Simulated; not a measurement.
Entries from a set of simulations; values are calculated unless marked as measured.

```xyz
3
Lattice="3.603 0.000 0.000 -1.802 3.121 0.000 0.000 0.000 4.602" Properties=species:S:1:pos:R:3 pbc="T T T" subject="SrNiB in the AlB2 type: phonon-mediated transition temperature" method="DFT PBE, scalar-relativistic, plane waves, PAW; PAW set soft_1" program="unnamed code" settings_of_one_run="cutoff 420 eV, 9×9×6 k-mesh, Methfessel-Paxton occupations, smearing width 0.2 eV, 12×12×8 scattering mesh, 3×3×2 q-mesh, PAW set soft 1" cost="9 runs, 22 min in all on 4 threads of Arm Neoverse V2, shared host (the runs of this entry)" notes="The structure was built from a prototype and need not be the compound’s stable phase. In doubt: the program doubts the meshes or the phonons of the coupling sums (in some of the runs), which bears on λ, Tc and transport values. This run has no spin polarisation, although Ni can carry a moment. The program’s warnings: vibrations at or below zero. The resistivity is not converged: the component that moves most changes by 155 % between the two finest meshes at 300 K. The structure is a hand-built model. By the run’s own test λ is not converged in the fine mesh: it moves by 23 % between the two finest. The run’s transport test calls it not converged in the mesh; ρ(300 K) moves by 155 % in the component that moves most. The compound is a prototype filled by a generator; whether it can be made, and whether it orders so, was not tested. μ* is a typed number, phonons are harmonic, and spin fluctuations are left out; at μ* = 0.13 McMillan’s formula turns 1 % in λ into about 3.1 % in Tc." meshes="q 3×3×2, k 9×9×6, scattering 12×12×8" coupling_constant_lambda="0.672" log_mean_phonon_energy_omega_log="20.3 meV" allen_dynes_tc_at_mu_star_0p1="7.69 K" allen_dynes_tc_at_mu_star_0p13="5.75 K" anisotropic_eliashberg_tc_at_mu_star_0p1="7.91 K" anisotropic_eliashberg_tc_at_mu_star_0p13="6.05 K"
Sr    0.000    0.000    0.000
B     0.000    2.080    2.301
Ni    1.802    1.040    2.301
```

[Logs are printed without paths, hosts, clocks, repeated set-up lines and the standing remarks that a program may print on its own settings, such as how far it seeks lower states.]

[Hosts, paths, dates, database ids (printed as entryN), source tags and the programs' standing remarks are cut or masked in the printed files.]
